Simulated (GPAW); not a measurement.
# Core-hole calculation of the P K edge in P (Cmce)

What does one-electron theory with a core hole give for the P K edge of P (Cmce)?

Program: GPAW 26.7.0. Level of theory: X-ray absorption from dipole matrix elements to empty bands, plane-wave PAW PBE. Results are calculated unless marked as measured.

### 1. Set-up

It takes space group Cmce (No. 64, orthorhombic). Conventional cell: a = 3.316 Å, b = 10.484 Å, c = 4.379 Å, α = 90.00°, β = 90.00°, γ = 90.00°. Nearest to P lie 3 P at 2.22 to 2.24 Å.

As a file:

```
P
1.0
     1.65820   -5.24200    0.00000
     1.65820    5.24200    0.00000
     0.00000    0.00000    4.37930
P
4
Direct
  0.39838 0.60162 0.41932
  0.10162 0.89838 0.91932
  0.60162 0.39838 0.58068
  0.89838 0.10162 0.08068
```

### 2. Ground state of the crystal

A plain self-consistent run shows whether there is a gap, which decides the set-up of the core-hole run.

File scf.py:

```python
import numpy as np
from ase import Atoms
from ase.parallel import parprint, paropen
from gpaw import GPAW, PW, FermiDirac, Mixer, MixerDif, setup_paths
from gpaw.test import gen
setup_paths.insert(0, '.')
gen('P', name='nch1s', xcname='PBE', corehole=(1, 0, 0), write_xml=True)
from gpaw.mpi import world
world.barrier()

atoms = Atoms('P4',
    cell=[[1.6582, -5.242, 0],
     [1.6582, 5.242, 0],
     [0, 0, 4.3793]],
    scaled_positions=[[0.39838, 0.60162, 0.41932],
     [0.10162, 0.89838, 0.91932],
     [0.60162, 0.39838, 0.58068],
     [0.89838, 0.10162, 0.08068]],
    pbc=True)
atoms.calc = calc = GPAW(legacy_gpaw=True, mode=PW(430, force_complex_dtype=True), xc='PBE', setups={0: 'nch1s'},
    kpts={'size': (8, 8, 6), 'gamma': True}, occupations=FermiDirac(0.05),
    charge=0, mixer=Mixer(0.1, 5, 50), maxiter=150,
    convergence={'density': 0.0001, 'eigenstates': 1e-6}, txt='scf.txt')
energy = atoms.get_potential_energy() + calc.get_reference_energy()
ef = calc.get_fermi_level()
out = dict(energy=energy, fermi=ef, forces=atoms.get_forces().tolist())
parprint(f'all-electron energy {energy:.4f} eV, Fermi level {ef:.4f} eV')
ev = np.array([[calc.get_eigenvalues(k, s) for k in range(len(calc.get_ibz_k_points()))] for s in range(calc.get_number_of_spins())])
out['homo'], out['lumo'], out['counts'] = ev[ev < ef].max(), ev[ev > ef].min(), sorted(set((ev < ef).sum((0, 2)).tolist()))
out['filled'] = (ev[:, 0] < ef).sum(1).tolist()
import json
with paropen('out.json', 'w') as f:
    json.dump(out, f)
```

The run is started by

```
$ OMP_NUM_THREADS=1 mpirun -n 4 gpaw python scf.py
```

Numbers of over 12 decimals in the logs are rounded to 6 here.

The log of the run:

```text
Input parameters:
  convergence: {density: 0.0001,
                eigenstates: 1e-06}
  kpts: {gamma: True,
         size: (8, 8, 6)}
  maxiter: 150
  mixer: {backend: pulay,
          beta: 0.1,
          method: separate,
          nmaxold: 5,
          weight: 50}
  mode: {ecut: 430.0,
         force_complex_dtype: True,
         name: pw}
  occupations: {fixmagmom: False,
                name: fermi-dirac,
                width: 0.05}
  setups: {0: nch1s}
  xc: PBE

Initialize ...

[... PAW data sets ...]

Reference energy: -37211.654899  # eV

Spin-paired calculation

[... convergence settings ...]
Symmetries present (total): 2
  [... symmetry matrices ...]

384 k-points: 8 x 8 x 6 Monkhorst-Pack grid + [1/16,1/16,1/12]
114 k-points in the irreducible part of the Brillouin zone
       k-points in crystal coordinates                weights
   0:     0.00000000    0.00000000    0.00000000          1/384
   1:     0.00000000    0.00000000    0.16666667          2/384
   2:     0.00000000    0.00000000    0.33333333          2/384
   3:     0.00000000    0.00000000    0.50000000          1/384
   4:     0.12500000   -0.12500000   -0.33333333          2/384
   5:     0.12500000   -0.12500000   -0.16666667          2/384
   6:     0.12500000   -0.12500000    0.00000000          2/384
   7:     0.12500000   -0.12500000    0.16666667          2/384
   8:     0.12500000   -0.12500000    0.33333333          2/384
   9:     0.12500000   -0.12500000    0.50000000          2/384
          ...
 113:     0.50000000    0.50000000    0.50000000          1/384

Wave functions: Plane wave expansion
  Cutoff energy: 430.000 eV
  Number of coefficients (min, max): 1524, 1564
  Pulay-stress correction: 0.000000 eV/Ang^3 (de/decut=0.000000)
  Using FFTW library
  Wavefunction extrapolation:
    Improved wavefunction reuse through dual PAW basis

Occupation numbers: Fermi-Dirac:
  width: 0.0500  # eV

Eigensolver
   Davidson(niter=2)

Densities:
  Coarse grid: 27*27*21 grid
  Fine grid: 54*54*42 grid
  Total Charge: 0.000000

Density mixing:
  Method: separate
  Backend: pulay
  Linear mixing parameter: 0.1
  old densities: 5
  Width of damping distribution: 1.1
  Damping of long wavelength oscillations: 50

[... Hamiltonian set-up ...]
Number of atoms: 4
Number of atomic orbitals: 16
Number of bands in calculation: 16
Number of valence electrons: 20
Bands to converge: occupied

... initialized

Initializing position-dependent things.

Density initialized from atomic densities
Creating initial wave functions:
  16 bands from LCAO basis set

             P

           P
         P

       P

Atomic positions and initial magnetic moments

Positions:
   0 P      1.658200    1.065384    1.836328    ( 0.0000,  0.0000,  0.0000)
   1 P      1.658200    4.176616    4.025978    ( 0.0000,  0.0000,  0.0000)
   2 P      1.658200   -1.065384    2.542972    ( 0.0000,  0.0000,  0.0000)
   3 P      1.658200   -4.176616    0.353322    ( 0.0000,  0.0000,  0.0000)

Unit cell:
           periodic     x           y           z      points  spacing
  1. axis:    yes    1.658200   -5.242000    0.000000    27     0.1171
  2. axis:    yes    1.658200    5.242000    0.000000    27     0.1171
  3. axis:    yes    0.000000    0.000000    4.379300    21     0.2085

  Lengths:   5.498017   5.498017   4.379300
  Angles:   90.000000  90.000000 144.892586

Effective grid spacing dv^(1/3) = 0.1707

iter:   1   -21.306883
iter:   2   -21.364275   -1.39  -1.00
iter:   3   -21.299040   -2.47  -1.05
iter:   4   -21.294456   -2.68  -1.35
iter:   5   -21.290047c  -3.42  -1.96
iter:   6   -21.289851c  -4.98  -2.65
iter:   7   -21.289738c  -4.45  -2.77
iter:   8   -21.289752c  -4.89  -3.13
iter:   9   -21.289692c  -5.55  -3.04
iter:  10   -21.289689c  -6.15c -3.61
iter:  11   -21.289695c  -6.21c -3.80
iter:  12   -21.289688c  -6.17c -3.60
iter:  13   -21.289688c  -8.14c -4.13c

Converged after 13 iterations.

Dipole moment: (0.000000, 0.000000, -0.000000) |e|*Ang

Energy contributions relative to reference atoms: (reference = -37211.654899)

Kinetic:        +24.741095
Potential:      -23.372834
External:        +0.000000
XC:             -22.561922
Entropy (-ST):   -0.001222
Local:           -0.095416
SIC:             +0.000000
--------------------------
Free energy:    -21.290299
Extrapolated:   -21.289688

Showing only first 2 kpts
 Kpt  Band  Eigenvalues  Occupancy
  0     8      4.07134    2.00000
  0     9      5.27607    2.00000
  0    10      7.38428    0.00000
  0    11      7.74187    0.00000

  1     8      4.38876    2.00000
  1     9      4.83096    2.00000
  1    10      7.75830    0.00000
  1    11      8.29337    0.00000

Fermi level: 6.71915

Gap: 0.157 eV
Transition (v -> c):
  (s=0, k=50, n=9, [0.38, -0.38, 0.00]) -> (s=0, k=94, n=10, [0.50, 0.12, 0.00])
Direct/indirect transitions are different
Direct gap: 0.312 eV
Transition at: (s=0, k=110, n=9, [0.50, 0.50, 0.00])

Forces in eV/Ang:
  0 P     0.00000    0.12873    0.08809
  1 P     0.00000   -0.12873    0.08809
  2 P     0.00000   -0.12873   -0.08809
  3 P     0.00000    0.12873   -0.08809
Scalar-relativistic atomic PBE calculation for P (Phosphorus, Z=15)
Core hole in 1s state (1s occupation: 2.0)
450 radial gridpoints.
|------------------------------------------------|
|------------------------------------------------|
[... the atom generator's iteration count ...]

Energy contributions:
-------------------------
Kinetic:     +342.906436
XC:           -22.991824
Potential:   -661.790396
-------------------------
Total:       -341.875784

state      eigenvalue         ekin         rmax
-----------------------------------------------
1s^2.0 :   -76.579645   106.980195        0.068
2s^2.0 :    -6.393391    15.726762        0.419
2p^6.0 :    -4.575064    14.823216        0.354
3s^2.0 :    -0.513310     2.126100        1.575
3p^3.0 :    -0.202354     1.433676        1.835
-----------------------------------------------
(units: Bohr and Hartree)

Generating PAW setup
Kinetic energy of the core from tauc = 335.182992
Cutoffs:
rc(s)=1.800
rc(p)=1.800
rc(d)=1.800
rc(vbar)=1.620
rc(comp)=1.800
rc(nct)=1.800

Kinetic energy of the core states: 334.353209
Charge: 0.0
Core electrons: 10.0
Valence electrons: 5.0
Pseudo-core charge: 0.177519
Shape function alpha=3.086
Pseudo-electron charge 5.446445
state    eigenvalue         norm
--------------------------------
3s(2) :    -0.513310     1.123125
*s    :     0.486690
3p(3) :    -0.202354     1.007558
*p    :     0.797646
*d    :     0.000000
--------------------------------

Diagonalizing with gridspacing h=0.050

state   all-electron     PAW
-------------------------------
3s:      -0.513310    -0.513614
3p:      -0.202354    -0.202609
*d:                    0.037583
*f:                    0.071811
-------------------------------
all-electron energy -37232.9446 eV, Fermi level 6.7191 eV
```

Run time: 15 s. Hardware: 4 MPI ranks of Intel Xeon Platinum 8488C (Sapphire Rapids), shared host; peak memory 0.2 GiB; 60 s of CPU time.

The mesh shows a gap of only 0.16 eV, so the system is treated as a metal and the core electron is put at the Fermi level (neutral cell).

### 3. Reference energy of the supercell

The photon energy needs a difference of total energies, so the cell and mesh of the coming hole run are first run without a hole.

scf.py, as its differences from that of step 2:

```diff
@@ -10,13 +10,17 @@
 
-atoms = Atoms('P4',
-    cell=[[1.6582, -5.242, 0],
-     [1.6582, 5.242, 0],
-     [0, 0, 4.3793]],
-    scaled_positions=[[0.39838, 0.60162, 0.41932],
-     [0.10162, 0.89838, 0.91932],
-     [0.60162, 0.39838, 0.58068],
-     [0.89838, 0.10162, 0.08068]],
+atoms = Atoms('P8',
+    cell=[[3.3164, 0, 4.3793],
+     [-3.3164, 0, 4.3793],
+     [1.6582, -5.242, 0]],
+    scaled_positions=[[0.51047, 0.90885, 0.79676],
+     [0.01047, 0.40885, 0.79676],
+     [0.90885, 0.01047, 0.20324],
+     [0.40885, 0.51047, 0.20324],
+     [0.48953, 0.09115, 0.20324],
+     [0.98953, 0.59115, 0.20324],
+     [0.09115, 0.98953, 0.79676],
+     [0.59115, 0.48953, 0.79676]],
     pbc=True)
 atoms.calc = calc = GPAW(legacy_gpaw=True, mode=PW(430, force_complex_dtype=True), xc='PBE', setups={0: 'nch1s'},
-    kpts={'size': (8, 8, 6), 'gamma': True}, occupations=FermiDirac(0.05),
+    kpts={'size': (4, 4, 4), 'gamma': True}, occupations=FermiDirac(0.1),
     charge=0, mixer=Mixer(0.1, 5, 50), maxiter=150,
```

The log of the run:

```text
Input parameters:
  convergence: {density: 0.0001,
                eigenstates: 1e-06}
  kpts: {gamma: True,
         size: (4, 4, 4)}
  maxiter: 150
  mixer: {backend: pulay,
          beta: 0.1,
          method: separate,
          nmaxold: 5,
          weight: 50}
  mode: {ecut: 430.0,
         force_complex_dtype: True,
         name: pw}
  occupations: {fixmagmom: False,
                name: fermi-dirac,
[...]
--------------------------------
3s(2) :    -0.513310     1.123125
*s    :     0.486690
3p(3) :    -0.202354     1.007558
*p    :     0.797646
*d    :     0.000000
--------------------------------

Diagonalizing with gridspacing h=0.050

state   all-electron     PAW
-------------------------------
3s:      -0.513310    -0.513614
3p:      -0.202354    -0.202609
*d:                    0.037583
*f:                    0.071811
-------------------------------
all-electron energy -74465.9282 eV, Fermi level 6.6804 eV
[key lines of the parts left out:]
Converged after 13 iterations.
Dipole moment: (-0.000000, -0.000000, 0.000000) |e|*Ang
Free energy:    -42.622283
Fermi level: 6.68044
```

Run time: 14 s. Hardware: 4 MPI ranks; peak memory 0.22 GiB; 57 s of CPU time.

Reference energy: -74465.928 eV with the cores included.

[end of part 1 of 2]

[Banner, clock and machine lines of the logs are left out without a mark of their own.]

[Logs are printed without paths, hosts, clocks, repeated set-up lines and the standing remarks that a program may print on its own settings, such as how far it seeks lower states.]

[Hosts, paths, dates, database ids (printed as entryN), source tags and the programs' standing remarks are cut or masked in the printed files.]

[Lists of maxima count a maximum above −3 eV only where it reaches 4 % of the highest in the window and stands out from its surroundings by 2 % of it (1.5 % where it reaches 55 %); shoulders and weaker maxima are passed over, and of the rest the first, up to two pre-edge ones and the few strongest are named.]
